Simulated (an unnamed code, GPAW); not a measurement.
## naphthalene-2,7-dithiol between two Cu chains: relaxation, then transmission at several levels

How well does naphthalene-2,7-dithiol between two Cu chains conduct once its atoms have relaxed, and how much do cheaper levels lose?

Method: unnamed-code plane waves; relaxation of the junction with the lead ends held; PAW set soft_1, in the first sound run; inputs show where later runs differ, in GPAW 26.7.0 and the unnamed code.

**1. Set-up**

The cell holds 30 atoms: 12 Cu, 2 S, 6 H and 10 C. Cell: a = 18.086 Å, b = 9.554 Å, c = 33.169 Å, α = 90.0°, β = 90.0°, γ = 90.0°. Regions: left lead, 6 atoms (6 Cu); channel, 18 atoms (2 S, 6 H and 10 C); right lead, 6 atoms (6 Cu). Vacuum lies along a and b. The structure is stacked along c, and the current runs across the ab planes.

**2. Relaxation**

Transmission follows bond lengths closely, so the atoms between the held lead ends are relaxed first, from a slightly shaken start that lets symmetry break.

File input.yaml:

```yaml
crystal:
  lattice:
    - [18.0864763151, 0.0, 0.0]
    - [0.0, 9.5535681344, 0.0]
    - [0.0, 0.0, 33.1692358215]
  atoms:
    - { symbol: Cu, position: [0.5, 0.5, 0.0346706812] }
    - { symbol: Cu, position: [0.5, 0.5, 0.1040120435] }
    - { symbol: Cu, position: [0.5, 0.5, 0.1733534059] }
    - { symbol: Cu, position: [0.5, 0.5, 0.2426947682] }
    - { symbol: Cu, position: [0.5026118539, 0.5023340496, 0.3111589122] }
    - { symbol: Cu, position: [0.4996483487, 0.4990996141, 0.3835141888] }
    - { symbol: S, position: [0.5944833869, 0.3450432155, 0.3798696118] }
    - { symbol: H, position: [0.7540372938, 0.3404137852, 0.3988299714] }
    - { symbol: C, position: [0.6452827775, 0.3419776101, 0.4270474038] }
    - { symbol: C, position: [0.7221469631, 0.3448592736, 0.4282800674] }
    - { symbol: H, position: [0.8201611485, 0.3400078666, 0.4628420264] }
    - { symbol: H, position: [0.5431060001, 0.3411548077, 0.4624090137] }
    - { symbol: C, position: [0.6046369902, 0.3362466548, 0.4628241934] }
    - { symbol: C, position: [0.761012381, 0.3393766024, 0.4623036408] }
    - { symbol: C, position: [0.7212454585, 0.3408247305, 0.498951847] }
    - { symbol: C, position: [0.6431409057, 0.3379505239, 0.4998859388] }
    - { symbol: C, position: [0.763060481, 0.3415555241, 0.5386748853] }
    - { symbol: C, position: [0.6048523553, 0.3376371009, 0.5367158622] }
    - { symbol: H, position: [0.5459966337, 0.3413621557, 0.5374665254] }
    - { symbol: H, position: [0.8197835511, 0.3433779489, 0.5374485915] }
    - { symbol: C, position: [0.7227284358, 0.3423976462, 0.5735822811] }
    - { symbol: C, position: [0.6448349934, 0.3393646957, 0.5740309592] }
    - { symbol: H, position: [0.7533061155, 0.3389111759, 0.6038251668] }
    - { symbol: S, position: [0.5963220953, 0.3366915186, 0.6188207016] }
    - { symbol: Cu, position: [0.4985911118, 0.4931207618, 0.6189891474] }
    - { symbol: Cu, position: [0.4982355294, 0.5012170839, 0.6867200671] }
    - { symbol: Cu, position: [0.5, 0.5, 0.7573052318] }
    - { symbol: Cu, position: [0.5, 0.5, 0.8266465941] }
    - { symbol: Cu, position: [0.5, 0.5, 0.8959879565] }
    - { symbol: Cu, position: [0.5, 0.5, 0.9653293188] }
kpoints:
  mp_grid: { grid: [1, 1, 3] }
hamiltonian:
  xc: pbe
  pseudopotentials: { kind: paw, paw: { folder: soft_1 } }
scf:
  occupations: { method: fermi_dirac, width: 0.1 }
relax:
  f_tol: 0.03
  max_steps: 80
  constraints: [{ sites: [0, 1, 2, 3, 26, 27, 28, 29] }]
```

On the command line:

```console
> dft run input.yaml --threads 4 --pin off --max-ram 8192MiB --backend cpu --events-out ev --progress --plain --runs-dir out
```

Numbers of over 12 decimals in the logs are rounded to 6 here.

The log of the run:

```text
Engine: dft, aarch64-unknown-linux-gnu
Pseudopotentials: kind: paw
Pseudopotential: Cu, paw, valence charge 19, recommended cutoff 420 eV (normal), soft_1/Cu.paw
Pseudopotential: S, paw, valence charge 6, recommended cutoff 420 eV (normal), soft_1/S.paw
Pseudopotential: H, paw, valence charge 1, recommended cutoff 420 eV (normal), soft_1/H.paw
Pseudopotential: C, paw, valence charge 4, recommended cutoff 420 eV (normal), soft_1/C.paw
Functional definition: PBE
  parameter kappa = 0.804
  parameter beta = 0.066725
  exchange = pbe_x(kappa = kappa, mu = beta*pi^2/3)
  correlation = pbe_c(beta = beta)
Crystal: 30 atoms, lattice volume = 5731.325 Å³
Basis set: ecut = 420 eV, 111837 PW (Γ), exchange–correlation on 250×128×450 points (8 copies of the dense FFT grid, shifted against one another)
Bands: 173, of which v1, the nominal top of the filled ones, is band 143 counted from 1 (142 counted from 0)
Symmetry: 1 space group operations
Space group: P1 (ITA 1), of the structure as read, at distance tolerance 1.8e-4 Å
k-points: 2 of 3 (time reversal used)
Non-local potential: Cu, projectors of the file, l = 0: 3, l = 1: 2, l = 2: 3, l = 3: 1
Non-local potential: S, projectors of the file, l = 0: 2, l = 1: 2, l = 2: 1
Non-local potential: H, projectors of the file, l = 0: 2, l = 1: 1
Non-local potential: C, projectors of the file, l = 0: 2, l = 1: 2, l = 2: 1
PAW form: soft (Blöchl's): semilocal exchange-correlation on the pseudo side does not see the compensation charge
PAW one-centre angular grid: Cu, 590 points (default); XC on 64 Gauss nodes
PAW one-centre angular grid: S, 110 points (default); XC on 64 Gauss nodes
PAW one-centre angular grid: H, 110 points (default); XC on 64 Gauss nodes
PAW one-centre angular grid: C, 110 points (default); XC on 64 Gauss nodes
Initial density: superposition of atomic densities (neutral atoms: chi_scale 0, normalization atom)
Initial wavefunctions: pseudopotential atomic-orbital guess
Functional: x = pbe(κ = 0.804, μ = 0.219515), c = pbe(β = 0.066725)
SCF iter   1: F=—  HF=-83907.157898 eV  |F-HF|=—  |Δ(HF+E_count)|=         —  Δρ=5.42e-2  dr2=2.97e2  ethr=3.10e-3  ⟨swp⟩=10.0  Hψ=1844  notcnv=0  defer=14
preconditioner: auto → LDOS  [metal: Δε(μ)=0.015 eV  Ē_g=5.872 eV  σ=0.100 eV  W_gap=0.04  n_scr=436 (ndim 8)  ℏωp=6.6 eV  f_vac=0.844  D(μ)=44.77/eV (n_scr^D=160)  β→1.0]
SCF iter   2: F=—  HF=-83886.694871 eV  |F-HF|=—  |Δ(HF+E_count)|=    2.05e1  Δρ=2.43e-2  dr2=1.99e1  ethr=3.10e-3  ⟨swp⟩=7.0  Hψ=1033  notcnv=0  defer=13
SCF iter   3: F=—  HF=-83895.401448 eV  |F-HF|=—  |Δ(HF+E_count)|=    8.71e0  Δρ=4.34e-2  dr2=8.01e1  ethr=3.10e-3  ⟨swp⟩=5.5  Hψ=944  notcnv=0  defer=27  recentre
SCF iter   4: F=—  HF=-83884.591908 eV  |F-HF|=—  |Δ(HF+E_count)|=    1.08e1  Δρ=1.00e-2  dr2=3.04e0  ethr=3.10e-3  ⟨swp⟩=5.5  Hψ=789  notcnv=0  defer=15
SCF iter   5: F=—  HF=-83885.810682 eV  |F-HF|=—  |Δ(HF+E_count)|=    1.22e0  Δρ=2.87e-3  dr2=3.07e-1  ethr=1.06e-3  ⟨swp⟩=3.0  Hψ=584  notcnv=0  defer=31
SCF iter   6: F=—  HF=-83885.997592 eV  |F-HF|=—  |Δ(HF+E_count)|=   1.87e-1  Δρ=1.46e-3  dr2=8.74e-2  ethr=1.07e-4  ⟨swp⟩=2.0  Hψ=610  notcnv=0  defer=31
SCF iter   7: F=—  HF=-83886.053848 eV  |F-HF|=—  |Δ(HF+E_count)|=   5.63e-2  Δρ=5.83e-4  dr2=1.45e-2  ethr=3.06e-5  ⟨swp⟩=2.0  Hψ=472  notcnv=0  defer=31
SCF iter   8: F=—  HF=-83886.067853 eV  |F-HF|=—  |Δ(HF+E_count)|=   1.40e-2  Δρ=2.00e-4  dr2=2.47e-3  ethr=5.06e-6  ⟨swp⟩=2.0  Hψ=454  notcnv=0  defer=31
SCF iter   9: F=—  HF=-83886.071281 eV  |F-HF|=—  |Δ(HF+E_count)|=   3.43e-3  Δρ=6.01e-5  dr2=3.18e-4  ethr=8.62e-7  ⟨swp⟩=2.0  Hψ=501  notcnv=0  defer=31
SCF iter  10: F=—  HF=-83886.071693 eV  |F-HF|=—  |Δ(HF+E_count)|=   4.13e-4  Δρ=4.07e-5  dr2=8.32e-5  ethr=1.11e-7  ⟨swp⟩=2.0  Hψ=463  notcnv=0  defer=31
SCF iter  11: F=—  HF=-83886.071808 eV  |F-HF|=—  |Δ(HF+E_count)|=   1.15e-4  Δρ=2.11e-5  dr2=2.49e-5  ethr=7.87e-9  ⟨swp⟩=5.0  Hψ=1114  notcnv=0
SCF iter  12: F=-83886.071905 eV  HF=-83886.071865 eV  |F-HF|=4.03e-5  |Δ(HF+E_count)|=   5.61e-5  Δρ=1.26e-5  dr2=8.77e-6  ethr=7.87e-9  ⟨swp⟩=4.0  Hψ=922  notcnv=0
SCF 1 converged in 12 iterations: F = -83886.071905 eV  dr2 = 8.77e-6
  greatest PAW one-centre occupation: 1.000 electrons in one spin orbital (limit 2), on the Cu atom at site 5 (counted from 0), in its partial waves of l = 0
relax step   1: F+E_penalty+E_count = -83886.07190486 eV  Δ(F+E_penalty+E_count) = +0.000e0 eV  max|allowed force component| = 4.343e0 eV/Å  Δτ_max = 0.0000 Å  (12 SCF iters, dr2 threshold 2.25e-5 eV, accepted)
Initial density: handed on by an earlier stage of this run
Initial wavefunctions: those handed on with the density
iter 1 solved again at ethr=5.45e-4 eV; its pass at ethr=3.10e-3 eV (dr2=1.56e0 eV) is discarded
SCF iter   1: F=—  HF=-83887.135655 eV  |F-HF|=—  |Δ(HF+E_count)|=         —  Δρ=6.44e-3  dr2=1.61e0  ethr=5.45e-4  ⟨swp⟩=2.0  Hψ=1388  notcnv=0  defer=25
preconditioner: auto → LDOS  [insulator: Δε(μ)=0.324 eV  Ē_g=6.507 eV  σ=0.100 eV  W_gap=0.59  n_scr=436 (ndim 8)  ℏωp=6.8 eV  f_vac=0.861  D(μ)=11.03/eV (n_scr^D=16)  ε∞_Penn≈2.1  β→1.0]
SCF iter   2: F=—  HF=-83886.980984 eV  |F-HF|=—  |Δ(HF+E_count)|=   1.55e-1  Δρ=2.78e-3  dr2=6.33e-1  ethr=5.45e-4  ⟨swp⟩=3.0  Hψ=733  notcnv=0  defer=25
SCF iter   3: F=—  HF=-83886.897327 eV  |F-HF|=—  |Δ(HF+E_count)|=   8.37e-2  Δρ=1.96e-3  dr2=2.19e-1  ethr=2.21e-4  ⟨swp⟩=3.0  Hψ=808  notcnv=0  defer=33
SCF iter   4: F=—  HF=-83886.862302 eV  |F-HF|=—  |Δ(HF+E_count)|=   3.50e-2  Δρ=3.80e-4  dr2=1.09e-2  ethr=7.65e-5  ⟨swp⟩=2.0  Hψ=511  notcnv=0  defer=33
SCF iter   5: F=—  HF=-83886.865290 eV  |F-HF|=—  |Δ(HF+E_count)|=   2.99e-3  Δρ=2.28e-4  dr2=2.15e-3  ethr=3.82e-6  ⟨swp⟩=2.0  Hψ=536  notcnv=0  defer=33
SCF iter   6: F=—  HF=-83886.866955 eV  |F-HF|=—  |Δ(HF+E_count)|=   1.67e-3  Δρ=6.69e-5  dr2=2.56e-4  ethr=7.52e-7  ⟨swp⟩=2.0  Hψ=480  notcnv=0  defer=33
SCF iter   7: F=—  HF=-83886.868380 eV  |F-HF|=—  |Δ(HF+E_count)|=   1.42e-3  Δρ=3.66e-5  dr2=7.77e-5  ethr=8.96e-8  ⟨swp⟩=2.0  Hψ=505  notcnv=0  defer=33
SCF iter   8: F=—  HF=-83886.868671 eV  |F-HF|=—  |Δ(HF+E_count)|=   2.90e-4  Δρ=2.25e-5  dr2=2.73e-5  ethr=2.72e-8  ⟨swp⟩=4.0  Hψ=1000  notcnv=0
SCF iter   9: F=-83886.868782 eV  HF=-83886.868703 eV  |F-HF|=7.92e-5  |Δ(HF+E_count)|=   3.20e-5  Δρ=1.11e-5  dr2=6.99e-6  ethr=9.55e-9  ⟨swp⟩=2.0  Hψ=857  notcnv=0
SCF 2 converged in 9 iterations: F = -83886.868782 eV  dr2 = 6.99e-6
  greatest PAW one-centre occupation: 1.000 electrons in one spin orbital (limit 2), on the Cu atom at site 4 (counted from 0), in its partial waves of l = 0
[...]
relax step  36: F+E_penalty+E_count = -83889.03399692 eV  Δ(F+E_penalty+E_count) = -5.618e-3 eV  max|allowed force component| = 1.301e-1 eV/Å  Δτ_max = 0.1305 Å  (7 SCF iters, dr2 threshold 1.85e-5 eV, accepted)
relax step  37: F+E_penalty+E_count = -83889.03733960 eV  Δ(F+E_penalty+E_count) = -3.343e-3 eV  max|allowed force component| = 1.335e-1 eV/Å  Δτ_max = 0.1004 Å  (7 SCF iters, dr2 threshold 1.46e-5 eV, accepted)
relax step  38: F+E_penalty+E_count = -83889.03984963 eV  Δ(F+E_penalty+E_count) = -2.510e-3 eV  max|allowed force component| = 1.194e-1 eV/Å  Δτ_max = 0.0921 Å  (7 SCF iters, dr2 threshold 1.54e-5 eV, accepted)
relax step  39: F+E_penalty+E_count = -83889.04189844 eV  Δ(F+E_penalty+E_count) = -2.049e-3 eV  max|allowed force component| = 1.016e-1 eV/Å  Δτ_max = 0.1050 Å  (7 SCF iters, dr2 threshold 1.14e-5 eV, accepted)
relax step  40: F+E_penalty+E_count = -83889.04348112 eV  Δ(F+E_penalty+E_count) = -1.583e-3 eV  max|allowed force component| = 8.267e-2 eV/Å  Δτ_max = 0.0785 Å  (7 SCF iters, dr2 threshold 7.47e-6 eV, accepted)
relax step  41: F+E_penalty+E_count = -83889.04501438 eV  Δ(F+E_penalty+E_count) = -1.533e-3 eV  max|allowed force component| = 6.555e-2 eV/Å  Δτ_max = 0.0988 Å  (8 SCF iters, dr2 threshold 4.53e-6 eV, accepted)
relax step  42: F+E_penalty+E_count = -83889.04584498 eV  Δ(F+E_penalty+E_count) = -8.306e-4 eV  max|allowed force component| = 7.369e-2 eV/Å  Δτ_max = 0.1054 Å  (8 SCF iters, dr2 threshold 2.70e-6 eV, accepted)
relax step  43: F+E_penalty+E_count = -83889.04626953 eV  Δ(F+E_penalty+E_count) = -4.245e-4 eV  max|allowed force component| = 5.688e-2 eV/Å  Δτ_max = 0.0222 Å  (7 SCF iters, dr2 threshold 3.41e-6 eV, accepted)
relax step  44: F+E_penalty+E_count = -83889.04679319 eV  Δ(F+E_penalty+E_count) = -5.237e-4 eV  max|allowed force component| = 1.037e-2 eV/Å  Δτ_max = 0.0402 Å  (7 SCF iters, dr2 threshold 1.93e-6 eV, accepted)
iter 1 solved again at ethr=6.52e-10 eV; its pass at ethr=3.10e-3 eV (dr2=1.87e-6 eV) is discarded
SCF iter   1: F=—  HF=-83889.046851 eV  |F-HF|=—  |Δ(HF+E_count)|=         —  Δρ=6.56e-6  dr2=1.87e-6  ethr=6.52e-10  ⟨swp⟩=1.0  Hψ=812  notcnv=0  defer=34
preconditioner: auto → LDOS  [insulator: Δε(μ)=0.281 eV  Ē_g=6.643 eV  σ=0.100 eV  W_gap=0.55  n_scr=436 (ndim 8)  ℏωp=6.8 eV  f_vac=0.864  D(μ)=10.85/eV (n_scr^D=16)  ε∞_Penn≈2.0  β→1.0]
SCF iter   2: F=—  HF=-83889.046789 eV  |F-HF|=—  |Δ(HF+E_count)|=   6.17e-5  Δρ=9.55e-6  dr2=3.12e-6  ethr=6.52e-10  ⟨swp⟩=2.0  Hψ=600  notcnv=0  defer=34
SCF iter   3: F=—  HF=-83889.046793 eV  |F-HF|=—  |Δ(HF+E_count)|=   3.62e-6  Δρ=5.37e-6  dr2=1.06e-6  ethr=6.52e-10  ⟨swp⟩=2.0  Hψ=600  notcnv=0  defer=34
SCF iter   4: F=—  HF=-83889.046794 eV  |F-HF|=—  |Δ(HF+E_count)|=   1.13e-6  Δρ=2.53e-6  dr2=2.46e-7  ethr=3.72e-10  ⟨swp⟩=2.0  Hψ=426  notcnv=0  defer=34
SCF iter   5: F=-83889.046795 eV  HF=-83889.046794 eV  |F-HF|=5.72e-7  |Δ(HF+E_count)|=   3.96e-7  Δρ=6.60e-7  dr2=2.44e-8  ethr=3.50e-11  ⟨swp⟩=3.0  Hψ=1193  notcnv=0
SCF 45 converged in 5 iterations: F = -83889.046795 eV  dr2 = 2.44e-8
relax step  45: F+E_penalty+E_count = -83889.04679473 eV  Δ(F+E_penalty+E_count) = -1.541e-6 eV  max|allowed force component| = 1.037e-2 eV/Å  Δτ_max = 0.0000 Å  (5 SCF iters, accepted)
SCF converged after 5 iterations
Free energy (F): -83889.046795 eV
Harris-Foulkes:  -83889.046794 eV  (|F-HF|=5.72e-7)
Internal energy: -83888.646840 eV  (E = F + TS)
E sigma→0 (E₀):  -83888.846817 eV
Entropy (-TS):   -0.399955 eV (-13.332 meV/atom)
Fermi energy:    -4.015992 eV
--- Per-component energies (eV) ---
  E_band       = -9371.216988
  E_kinetic    = 4306.475334
  E_local      = -170865.518160  (includes V_loc(G=0)·N_el)
  E_nonlocal   = 11151.616809
  E_hartree    = 78558.796892
  E_xc         = -1483.089615
  E_vxc        = -1817.714043  (∫ρ·V_xc dr)
  E_paw        = -24142.053962  (= ΣΔE_a)
  E_vpaw       = -9263.645773  (= ΣTr[D̂ρ^β])
  E_aug_tail   = 0.005398  (compensation charges beyond the density's cutoff)
  E_ewald      = 18585.120464
  E_smearing   = -0.399955  (= −TS)
  E_closure    = 0.000000  (closes the sum)
  Σ components = -83889.046795   (vs F -83889.046795, Δ=0.00e0)
--- Forces (eV/Å), atoms counted from 1 ---
  atom   1  Cu     0.00395775    -0.00236741    -0.04695018
  atom   2  Cu     0.00558585    -0.00276773     0.05000564
  atom   3  Cu    -0.01650803    -0.01300555    -0.12889838
  atom   4  Cu     0.01301927     0.00588961     0.44064088
  atom   5  Cu    -0.00371609     0.00068857     0.00709190
  atom   6  Cu    -0.00050023    -0.00073761     0.00241530
  atom   7  S      0.00317726     0.00023276    -0.00629978
  atom   8  H      0.00025028    -0.00225221     0.00066228
  atom   9  C      0.00189158    -0.00582274    -0.00233497
  atom  10  C      0.00006426     0.00715633     0.00266798
  atom  11  H     -0.00120528     0.00028691     0.00009963
  atom  12  H      0.00126796    -0.00204678     0.00005384
  atom  13  C     -0.00109685     0.00532341    -0.00010937
  atom  14  C      0.00005564     0.00176808    -0.00191599
  atom  15  C     -0.00116309    -0.00152069     0.00039016
  atom  16  C      0.00201939     0.00149608    -0.00018520
  atom  17  C     -0.00213541     0.00280697    -0.00029263
  atom  18  C     -0.00091215     0.00646827     0.00327937
  atom  19  H      0.00113360    -0.00076246     0.00063884
  atom  20  H     -0.00005415    -0.00002498    -0.00003972
  atom  21  C      0.00229481    -0.00432250     0.00220646
  atom  22  C      0.00549134    -0.01037330    -0.00343705
  atom  23  H     -0.00226829     0.00488587    -0.00101347
  atom  24  S     -0.00645362     0.00128423    -0.00184293
  atom  25  Cu     0.00276307     0.00362401    -0.00402703
  atom  26  Cu     0.00502314    -0.00810892    -0.00263202
  atom  27  Cu    -0.04719916     0.08055434    -0.31411336
  atom  28  Cu     0.05687272    -0.11686412    -0.01822322
  atom  29  Cu    -0.01218436     0.02852499     0.00045371
  atom  30  Cu    -0.00945039     0.02004274     0.02172245
  max |Σ_I F_I| component: 5.62e-5 eV/Å
--- Relaxed structure (45 steps of the walk, 45 accepted, 0 SCFs on fresh bases) ---
  F+E_penalty+E_count = -83889.04679473 eV   max|allowed force component| = 1.037e-2 eV/Å
  atoms:
    - { symbol: Cu, position: [0.5, 0.500000, 0.0346706812] }
    - { symbol: Cu, position: [0.5, 0.500000, 0.104012] }
    - { symbol: Cu, position: [0.5, 0.500000, 0.1733534059] }
    - { symbol: Cu, position: [0.5, 0.500000, 0.242695] }
    - { symbol: Cu, position: [0.517090, 0.368143, 0.303506] }
    - { symbol: Cu, position: [0.455941, 0.582551, 0.307221] }
    - { symbol: S, position: [0.451346, 0.427514, 0.357362] }
    - { symbol: H, position: [0.605369, 0.518071, 0.376869] }
    - { symbol: C, position: [0.499101, 0.465745, 0.403623] }
    - { symbol: C, position: [0.574596, 0.506018, 0.404906] }
    - { symbol: H, position: [0.666660, 0.560067, 0.442411] }
    - { symbol: H, position: [0.401434, 0.419180, 0.438194] }
    - { symbol: C, position: [0.459455, 0.450288, 0.439177] }
    - { symbol: C, position: [0.608539, 0.529351, 0.441564] }
    - { symbol: C, position: [0.569815, 0.514076, 0.478453] }
    - { symbol: C, position: [0.493397, 0.473729, 0.477363] }
    - { symbol: C, position: [0.603409, 0.536630, 0.516637] }
    - { symbol: C, position: [0.454430, 0.457717, 0.514160] }
    - { symbol: H, position: [0.396442, 0.426316, 0.513306] }
    - { symbol: H, position: [0.661566, 0.567017, 0.517677] }
    - { symbol: C, position: [0.564289, 0.521644, 0.551959] }
    - { symbol: C, position: [0.488285, 0.481973, 0.551432] }
    - { symbol: H, position: [0.591028, 0.540164, 0.580929] }
    - { symbol: S, position: [0.433161, 0.465956, 0.594957] }
    - { symbol: Cu, position: [0.489332, 0.464702, 0.651509] }
    - { symbol: Cu, position: [0.535393, 0.349409, 0.707223] }
    - { symbol: Cu, position: [0.5, 0.500000, 0.757305] }
    - { symbol: Cu, position: [0.5, 0.500000, 0.826647] }
    - { symbol: Cu, position: [0.5, 0.500000, 0.895988] }
    - { symbol: Cu, position: [0.5, 0.500000, 0.965329] }
```

Wall time 49 min (4 threads of Arm Neoverse V1, shared host); peak memory 6 GiB.

The steps of the relaxation (22 of 45):

```tsv
step	energy less that of the first step (eV)	largest force component (eV/Å)
1	0.0000	4.3433
3	-1.0795	0.3883
5	-1.3646	0.2436
7	-1.6039	0.2103
9	-1.7686	0.1744
11	-1.9306	0.1831
14	-2.2005	0.1771
16	-2.3508	0.2488
18	-2.4843	0.1150
20	-2.6096	0.2598
22	-2.7210	0.0867
24	-2.7841	0.2185
26	-2.8362	0.0655
28	-2.8811	0.0713
30	-2.9177	0.0627
32	-2.9421	0.0976
35	-2.9565	0.1399
37	-2.9654	0.1335
39	-2.9700	0.1016
41	-2.9731	0.0656
43	-2.9744	0.0569
45	-2.9749	0.0104
```

The atoms that moved most (Å):

```tsv
atom	dx	dy	dz	length
H20	-2.862	2.137	-0.656	3.631
H23	-2.935	1.923	-0.759	3.590
H11	-2.776	2.102	-0.678	3.548
C17	-2.888	1.864	-0.731	3.514
C21	-2.866	1.712	-0.717	3.414
C14	-2.758	1.815	-0.688	3.372
S24	-2.951	1.235	-0.792	3.295
C15	-2.739	1.655	-0.680	3.272
```

The relaxed structure:

```cif
data_structure
_symmetry_space_group_name_H-M 'P 1'
_symmetry_Int_Tables_number 1
_cell_length_a 18.0865
_cell_length_b 9.5536
_cell_length_c 33.1692
_cell_angle_alpha 90.000
_cell_angle_beta 90.000
_cell_angle_gamma 90.000
_cell_volume 5731.32
loop_
_atom_site_label
_atom_site_type_symbol
_atom_site_fract_x
_atom_site_fract_y
_atom_site_fract_z
_atom_site_occupancy
Cu1 Cu 0.50000 0.50000 0.03467 1
Cu2 Cu 0.50000 0.50000 0.10401 1
Cu3 Cu 0.50000 0.50000 0.17335 1
Cu4 Cu 0.50000 0.50000 0.24269 1
Cu5 Cu 0.51709 0.36814 0.30351 1
Cu6 Cu 0.45594 0.58255 0.30722 1
S7 S 0.45135 0.42751 0.35736 1
H8 H 0.60537 0.51807 0.37687 1
C9 C 0.49910 0.46575 0.40362 1
C10 C 0.57460 0.50602 0.40491 1
H11 H 0.66666 0.56007 0.44241 1
H12 H 0.40143 0.41918 0.43819 1
C13 C 0.45945 0.45029 0.43918 1
C14 C 0.60854 0.52935 0.44156 1
C15 C 0.56981 0.51408 0.47845 1
C16 C 0.49340 0.47373 0.47736 1
C17 C 0.60341 0.53663 0.51664 1
C18 C 0.45443 0.45772 0.51416 1
H19 H 0.39644 0.42632 0.51331 1
H20 H 0.66157 0.56702 0.51768 1
C21 C 0.56429 0.52164 0.55196 1
C22 C 0.48828 0.48197 0.55143 1
H23 H 0.59103 0.54016 0.58093 1
S24 S 0.43316 0.46596 0.59496 1
Cu25 Cu 0.48933 0.46470 0.65151 1
Cu26 Cu 0.53539 0.34941 0.70722 1
Cu27 Cu 0.50000 0.50000 0.75731 1
Cu28 Cu 0.50000 0.50000 0.82665 1
Cu29 Cu 0.50000 0.50000 0.89599 1
Cu30 Cu 0.50000 0.50000 0.96533 1
```

Numbers from this step:

| Quantity | Value |
| --- | --- |
| free energy | -83889.0468 eV |
| smearing term TS | 0.4000 eV |
| symmetry operations | 1 |

The relaxation lowered the energy of the cell by 2.97 eV.

(Continued in part 2 of 4.)

[Logs are printed without paths, hosts, clocks, repeated set-up lines and the standing remarks that a program may print on its own settings, such as how far it seeks lower states.]

[Hosts, paths, dates, database ids (printed as entryN), source tags and the programs' standing remarks are cut or masked in the printed files.]
